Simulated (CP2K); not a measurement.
# NEXAFS of vinylene carbonate from linear-response TDDFT, part 2 of 2

Wanted: line positions and strengths at the O K edge of vinylene carbonate.

CP2K 2026.2; core excitations of vinylene carbonate by linear-response TDDFT with core-valence separation.

So far. Step 2 (Relaxing the start structure): The optimisation converged. Bond lengths (Å): O1–C2 1.202, C2–O3 1.389, C2–O6 1.386, O3–C4 1.392, C4–C5 1.336, C5–O6 1.393, C–H 1.082. Step 4 (GW2X correction, O K edge): Against PBEh(45%) in aug-cc-pVDZ, the leading lines move by +5.08 eV (O1, to 533.36) and +4.71 eV (O3, to 536.50).

## Step 5: Another functional, O K edge

Level of this step: core excitations by linear-response TDDFT with core-valence separation, all-electron GAPW, PBEh(60%) (CP2K).

Changed: functional from PBEh(45%) to PBEh(60%).

Contents of run.inp:

```
&GLOBAL
  PROJECT mol
  RUN_TYPE ENERGY
  PRINT_LEVEL LOW
  PREFERRED_DIAG_LIBRARY SCALAPACK
&END GLOBAL
&FORCE_EVAL
  &DFT
    BASIS_SET_FILE_NAME EMSL_BASIS_SETS
    POTENTIAL_FILE_NAME POTENTIAL
    AUTO_BASIS RI_XAS MEDIUM
    CHARGE 0
    &MGRID
      CUTOFF 300
      REL_CUTOFF 50
      NGRIDS 5
    &END MGRID
    &QS
      METHOD GAPW
    &END QS
    &POISSON
      PERIODIC NONE
      PSOLVER WAVELET
    &END POISSON
    &SCF
      SCF_GUESS ATOMIC
      EPS_SCF 1.0E-07
      MAX_SCF 60
    &END SCF
    &XC
      &XC_FUNCTIONAL
        &HYB_GGA_XC_PBEH
          _BETA 0.60
        &END HYB_GGA_XC_PBEH
      &END XC_FUNCTIONAL
      &HF
        FRACTION 0.6
        &MEMORY
          MAX_MEMORY 3600
        &END MEMORY
      &END HF
    &END XC
    &XAS_TDP
      &DONOR_STATES
        DEFINE_EXCITED BY_INDEX
        ATOM_LIST 1 3
        STATE_TYPES 1s 1s
        N_SEARCH 6
        LOCALIZE
      &END DONOR_STATES
      TAMM_DANCOFF T
      N_EXCITED 30
      GRID O 150 200
      &KERNEL
        RI_REGION 3
        &XC_FUNCTIONAL
          &HYB_GGA_XC_PBEH
            _BETA 0.60
          &END HYB_GGA_XC_PBEH
        &END XC_FUNCTIONAL
        &EXACT_EXCHANGE
          FRACTION 0.6
        &END EXACT_EXCHANGE
      &END KERNEL
    &END XAS_TDP
    &LOCALIZE
    &END LOCALIZE
  &END DFT
  &SUBSYS
    &CELL
      ABC 13 13 13
      PERIODIC NONE
    &END CELL
    &TOPOLOGY
      &CENTER_COORDINATES
      &END CENTER_COORDINATES
    &END TOPOLOGY
    &COORD
      O     2.490224    0.003811    0.390245
      C     1.302421    0.003461    0.205797
      O     0.538478    1.076288   -0.233965
      C    -0.780176    0.639155   -0.314941
      C    -0.836421   -0.642600    0.059080
      O     0.446210   -1.071069    0.391785
      H    -1.521857    1.353205   -0.646258
      H    -1.638879   -1.362250    0.148256
    &END COORD
    &KIND O
      BASIS_SET aug-cc-pVDZ
      POTENTIAL ALL
    &END KIND
    &KIND C
      BASIS_SET aug-cc-pVDZ
      POTENTIAL ALL
    &END KIND
    &KIND H
      BASIS_SET aug-cc-pVDZ
      POTENTIAL ALL
    &END KIND
  &END SUBSYS
&END FORCE_EVAL
```

Run with:

```console
$ OMP_NUM_THREADS=2 cp2k.psmp -i run.inp -o run.out
```

Numbers of over 12 decimals in the logs are rounded to 6 here.

Output:

```text
 [... SCF ...]
 Total energy:                                              -340.859470
 [...]
  # Start of calculations for donor state of type 1s for atom   1 of kind O
    The following localized MO(s) have been associated with the donor state(s)
    based on the overlap with the components of a minimal STO basis:
                                             Spin   MO index     overlap(sum)
                                                1          3          0.99659
[...]
Mulliken population analysis retricted to the associated MO(s) yields:
                                                  Spin  MO index     charge
                                                     1         1      0.997
    Calculations done:
    First singlet XAS excitation energy (eV):                538.139458
  !===========================================================================!
  !     End of TDDFPT driven X-rays absorption spectroscopy calculations      !
  !===========================================================================!
 ENERGY| Total FORCE_EVAL ( QS ) energy [hartree]           -340.859470
```

It took 53 s on 2 threads of Arm Neoverse V2, shared host; peak memory 1.6 GiB; 88 s of CPU time.

Against PBEh(45%) in aug-cc-pVDZ, the leading lines move by +5.75 eV (O1, to 534.03) and +6.35 eV (O3, to 538.14); the strength of O1's goes from 0.0382 to 0.0432. The next line of O1 over the strength cut lies 4.26 eV higher, against 3.27.

## Step 6: Another basis, O K edge

Changed: basis from aug-cc-pVDZ to 6-311G**.

Contents of run.inp:

```
&GLOBAL
  PROJECT mol
  RUN_TYPE ENERGY
  PRINT_LEVEL LOW
  PREFERRED_DIAG_LIBRARY SCALAPACK
&END GLOBAL
&FORCE_EVAL
  &DFT
    BASIS_SET_FILE_NAME EMSL_BASIS_SETS
    POTENTIAL_FILE_NAME POTENTIAL
    AUTO_BASIS RI_XAS MEDIUM
    CHARGE 0
    &MGRID
      CUTOFF 300
      REL_CUTOFF 50
      NGRIDS 5
    &END MGRID
    &QS
      METHOD GAPW
    &END QS
    &POISSON
      PERIODIC NONE
      PSOLVER WAVELET
    &END POISSON
    &SCF
      SCF_GUESS ATOMIC
      EPS_SCF 1.0E-07
      MAX_SCF 60
    &END SCF
    &XC
      &XC_FUNCTIONAL
        &HYB_GGA_XC_PBEH
          _BETA 0.45
        &END HYB_GGA_XC_PBEH
      &END XC_FUNCTIONAL
      &HF
        FRACTION 0.45
        &MEMORY
          MAX_MEMORY 3600
        &END MEMORY
      &END HF
    &END XC
    &XAS_TDP
      &DONOR_STATES
        DEFINE_EXCITED BY_INDEX
        ATOM_LIST 1 3
        STATE_TYPES 1s 1s
        N_SEARCH 6
        LOCALIZE
      &END DONOR_STATES
      TAMM_DANCOFF T
      N_EXCITED 30
      GRID O 150 200
      &KERNEL
        RI_REGION 3
        &XC_FUNCTIONAL
          &HYB_GGA_XC_PBEH
            _BETA 0.45
          &END HYB_GGA_XC_PBEH
        &END XC_FUNCTIONAL
        &EXACT_EXCHANGE
          FRACTION 0.45
        &END EXACT_EXCHANGE
      &END KERNEL
    &END XAS_TDP
    &LOCALIZE
    &END LOCALIZE
  &END DFT
  &SUBSYS
    &CELL
      ABC 13 13 13
      PERIODIC NONE
    &END CELL
    &TOPOLOGY
      &CENTER_COORDINATES
      &END CENTER_COORDINATES
    &END TOPOLOGY
    &COORD
      O     2.490224    0.003811    0.390245
      C     1.302421    0.003461    0.205797
      O     0.538478    1.076288   -0.233965
      C    -0.780176    0.639155   -0.314941
      C    -0.836421   -0.642600    0.059080
      O     0.446210   -1.071069    0.391785
      H    -1.521857    1.353205   -0.646258
      H    -1.638879   -1.362250    0.148256
    &END COORD
    &KIND O
      BASIS_SET 6-311G**
      POTENTIAL ALL
    &END KIND
    &KIND C
      BASIS_SET 6-311G**
      POTENTIAL ALL
    &END KIND
    &KIND H
      BASIS_SET 6-311G**
      POTENTIAL ALL
    &END KIND
  &END SUBSYS
&END FORCE_EVAL
```

Output:

```text
 [... SCF ...]
 Total energy:                                              -340.887372
 [...]
  # Start of calculations for donor state of type 1s for atom   1 of kind O
    The following localized MO(s) have been associated with the donor state(s)
    based on the overlap with the components of a minimal STO basis:
                                             Spin   MO index     overlap(sum)
                                                1          3          0.99914
[...]
Mulliken population analysis retricted to the associated MO(s) yields:
                                                  Spin  MO index     charge
                                                     1         1      1.000
    Calculations done:
    First singlet XAS excitation energy (eV):                531.308998
  !===========================================================================!
  !     End of TDDFPT driven X-rays absorption spectroscopy calculations      !
  !===========================================================================!
 ENERGY| Total FORCE_EVAL ( QS ) energy [hartree]           -340.887372
```

The job ended after 39 s (2 threads; peak memory 1.3 GiB; 61 s of CPU time).

Against PBEh(45%) in aug-cc-pVDZ, the leading lines move by -0.63 eV (O1, to 527.65) and -0.48 eV (O3, to 531.31); the strength of O1's goes from 0.0382 to 0.0401. The next line of O1 over the strength cut lies 4.50 eV higher, against 3.27.

| atom | energy (eV) | states | strength, one atom |
| --- | --- | --- | --- |
| O1 (bonded to C) | 527.65 | 1 | 0.0401 |
|  | 532.15 | 1 | 0.0137 |
|  | 533.82 | 1 | 0.0085 |
|  | 534.80 | 1 | 0.0031 |
| O3 (bonded to 2 C), 2 alike | 531.31 | 1 | 0.0252 |
|  | 532.87 | 1 | 0.0290 |
|  | 533.88 | 1 | 0.0484 |
|  | 540.18 | 1 | 0.0114 |

## Step 7: Full TDDFT, O K edge

Changed: the Tamm–Dancoff approximation dropped. The orbitals of the earlier run with this functional and basis are copied in, so most of the SCF is skipped.

Contents of run.inp:

```
&GLOBAL
  PROJECT mol
  RUN_TYPE ENERGY
  PRINT_LEVEL LOW
  PREFERRED_DIAG_LIBRARY SCALAPACK
&END GLOBAL
&FORCE_EVAL
  &DFT
    BASIS_SET_FILE_NAME EMSL_BASIS_SETS
    POTENTIAL_FILE_NAME POTENTIAL
    AUTO_BASIS RI_XAS MEDIUM
    CHARGE 0
    &MGRID
      CUTOFF 300
      REL_CUTOFF 50
      NGRIDS 5
    &END MGRID
    &QS
      METHOD GAPW
    &END QS
    &POISSON
      PERIODIC NONE
      PSOLVER WAVELET
    &END POISSON
    &SCF
      SCF_GUESS RESTART
      EPS_SCF 1.0E-07
      MAX_SCF 60
    &END SCF
    &XC
      &XC_FUNCTIONAL
        &HYB_GGA_XC_PBEH
          _BETA 0.45
        &END HYB_GGA_XC_PBEH
      &END XC_FUNCTIONAL
      &HF
        FRACTION 0.45
        &MEMORY
          MAX_MEMORY 3600
        &END MEMORY
      &END HF
    &END XC
    &XAS_TDP
      &DONOR_STATES
        DEFINE_EXCITED BY_INDEX
        ATOM_LIST 1 3
        STATE_TYPES 1s 1s
        N_SEARCH 6
        LOCALIZE
      &END DONOR_STATES
      TAMM_DANCOFF F
      N_EXCITED 30
      GRID O 150 200
      &KERNEL
        RI_REGION 3
        &XC_FUNCTIONAL
          &HYB_GGA_XC_PBEH
            _BETA 0.45
          &END HYB_GGA_XC_PBEH
        &END XC_FUNCTIONAL
        &EXACT_EXCHANGE
          FRACTION 0.45
        &END EXACT_EXCHANGE
      &END KERNEL
    &END XAS_TDP
    &LOCALIZE
    &END LOCALIZE
  &END DFT
  &SUBSYS
    &CELL
      ABC 13 13 13
      PERIODIC NONE
    &END CELL
    &TOPOLOGY
      &CENTER_COORDINATES
      &END CENTER_COORDINATES
    &END TOPOLOGY
    &COORD
      O     2.490224    0.003811    0.390245
      C     1.302421    0.003461    0.205797
      O     0.538478    1.076288   -0.233965
      C    -0.780176    0.639155   -0.314941
      C    -0.836421   -0.642600    0.059080
      O     0.446210   -1.071069    0.391785
      H    -1.521857    1.353205   -0.646258
      H    -1.638879   -1.362250    0.148256
    &END COORD
    &KIND O
      BASIS_SET aug-cc-pVDZ
      POTENTIAL ALL
    &END KIND
    &KIND C
      BASIS_SET aug-cc-pVDZ
      POTENTIAL ALL
    &END KIND
    &KIND H
      BASIS_SET aug-cc-pVDZ
      POTENTIAL ALL
    &END KIND
  &END SUBSYS
&END FORCE_EVAL
```

Output:

```text
 [... SCF ...]
 Total energy:                                              -340.855641
 [...]
  # Start of calculations for donor state of type 1s for atom   1 of kind O
    The following localized MO(s) have been associated with the donor state(s)
    based on the overlap with the components of a minimal STO basis:
                                             Spin   MO index     overlap(sum)
                                                1          3          0.99604
[...]
Mulliken population analysis retricted to the associated MO(s) yields:
                                                  Spin  MO index     charge
                                                     1         1      0.996
    Calculations done:
    First singlet XAS excitation energy (eV):                531.791836
  !===========================================================================!
  !     End of TDDFPT driven X-rays absorption spectroscopy calculations      !
  !===========================================================================!
 ENERGY| Total FORCE_EVAL ( QS ) energy [hartree]           -340.855641
```

Wall time 18 s (2 threads); peak memory 1.6 GiB; 30 s of CPU time.

Against PBEh(45%) in aug-cc-pVDZ, the leading lines stay where they were.

## Step 8: Scalar relativity, O K edge

Changed: relativity from none to ZORA.

Contents of run.inp:

```
&GLOBAL
  PROJECT mol
  RUN_TYPE ENERGY
  PRINT_LEVEL LOW
  PREFERRED_DIAG_LIBRARY SCALAPACK
&END GLOBAL
&FORCE_EVAL
  &DFT
    BASIS_SET_FILE_NAME EMSL_BASIS_SETS
    POTENTIAL_FILE_NAME POTENTIAL
    AUTO_BASIS RI_XAS MEDIUM
    CHARGE 0
    &MGRID
      CUTOFF 300
      REL_CUTOFF 50
      NGRIDS 5
    &END MGRID
    &QS
      METHOD GAPW
    &END QS
    &POISSON
      PERIODIC NONE
      PSOLVER WAVELET
    &END POISSON
    &SCF
      SCF_GUESS ATOMIC
      EPS_SCF 1.0E-07
      MAX_SCF 60
    &END SCF
    &RELATIVISTIC
      METHOD ZORA
      ZORA_TYPE MP
      TRANSFORMATION ATOM
    &END RELATIVISTIC
    &XC
      &XC_FUNCTIONAL
        &HYB_GGA_XC_PBEH
          _BETA 0.45
        &END HYB_GGA_XC_PBEH
      &END XC_FUNCTIONAL
      &HF
        FRACTION 0.45
        &MEMORY
          MAX_MEMORY 3600
        &END MEMORY
      &END HF
    &END XC
    &XAS_TDP
      &DONOR_STATES
        DEFINE_EXCITED BY_INDEX
        ATOM_LIST 1 3
        STATE_TYPES 1s 1s
        N_SEARCH 6
        LOCALIZE
      &END DONOR_STATES
      TAMM_DANCOFF T
      N_EXCITED 30
      GRID O 150 200
      &KERNEL
        RI_REGION 3
        &XC_FUNCTIONAL
          &HYB_GGA_XC_PBEH
            _BETA 0.45
          &END HYB_GGA_XC_PBEH
        &END XC_FUNCTIONAL
        &EXACT_EXCHANGE
          FRACTION 0.45
        &END EXACT_EXCHANGE
      &END KERNEL
    &END XAS_TDP
    &LOCALIZE
    &END LOCALIZE
  &END DFT
  &SUBSYS
    &CELL
      ABC 13 13 13
      PERIODIC NONE
    &END CELL
    &TOPOLOGY
      &CENTER_COORDINATES
      &END CENTER_COORDINATES
    &END TOPOLOGY
    &COORD
      O     2.490224    0.003811    0.390245
      C     1.302421    0.003461    0.205797
      O     0.538478    1.076288   -0.233965
      C    -0.780176    0.639155   -0.314941
      C    -0.836421   -0.642600    0.059080
      O     0.446210   -1.071069    0.391785
      H    -1.521857    1.353205   -0.646258
      H    -1.638879   -1.362250    0.148256
    &END COORD
    &KIND O
      BASIS_SET aug-cc-pVDZ
      POTENTIAL ALL
    &END KIND
    &KIND C
      BASIS_SET aug-cc-pVDZ
      POTENTIAL ALL
    &END KIND
    &KIND H
      BASIS_SET aug-cc-pVDZ
      POTENTIAL ALL
    &END KIND
  &END SUBSYS
&END FORCE_EVAL
```

Output:

```text
 [... SCF ...]
 Total energy:                                              -341.129938
 [...]
  # Start of calculations for donor state of type 1s for atom   1 of kind O
    The following localized MO(s) have been associated with the donor state(s)
    based on the overlap with the components of a minimal STO basis:
                                             Spin   MO index     overlap(sum)
                                                1          3          0.99377
[...]
Mulliken population analysis retricted to the associated MO(s) yields:
                                                  Spin  MO index     charge
                                                     1         1      0.994
    Calculations done:
    First singlet XAS excitation energy (eV):                532.740936
  !===========================================================================!
  !     End of TDDFPT driven X-rays absorption spectroscopy calculations      !
  !===========================================================================!
 ENERGY| Total FORCE_EVAL ( QS ) energy [hartree]           -341.129938
```

Run time: 62 s. Hardware: 2 threads; peak memory 1.6 GiB.

Against PBEh(45%) in aug-cc-pVDZ, the leading lines move by +0.95 eV (O1, to 529.23) and +0.95 eV (O3, to 532.74).

## Step 9: The O K edge level by level

| level | exact exchange (%) | O1 (eV) | O3 (eV) |
| --- | --- | --- | --- |
| PBEh(45%) | 45 | 528.28 | 531.79 |
| PBEh(60%) | 60 | 534.03 | 538.14 |
| PBEh(45%) + GW2X | 45 | 533.36 | 536.50 |

Leading lines.

## Step 10: Outcome

| Quantity | Value |
| --- | --- |
| O 1s ionisation energy, PBEh(45%) + GW2X | O1 538.43 and O3 540.47 eV |
| O K edge, leading lines, PBEh(45%) + GW2X | O1 533.36 eV and O3 536.50 eV |

What this shows: ZORA raises the O K line by 0.95 eV in this basis. At the O K edge the leading line of O1 moves from 528.3 eV (PBEh(45%)) to 534.0 eV (PBEh(60%)); with GW2X it lies at 533.4 eV (PBEh(45%)). At PBEh(45%) + GW2X the leading lines run from O1 (bonded to C) to O3 (bonded to 2 C) over 3.14 eV. Lines are vertical, at one geometry, with no vibrational structure. GW2X ionisation energies and lines can be off by 1 to 2 eV either way, and a good line position may hide errors that cancel. These values hold no scalar relativity, about 0.4 eV for O 1s. Rydberg lines, and the discretised continuum above threshold, depend on the basis and the box.

[Banner, clock and machine lines of the logs are left out without a mark of their own.]

[Logs are printed without paths, hosts, clocks, repeated set-up lines and the standing remarks that a program may print on its own settings, such as how far it seeks lower states.]

[Hosts, paths, dates, database ids (printed as entryN), source tags and the programs' standing remarks are cut or masked in the printed files.]
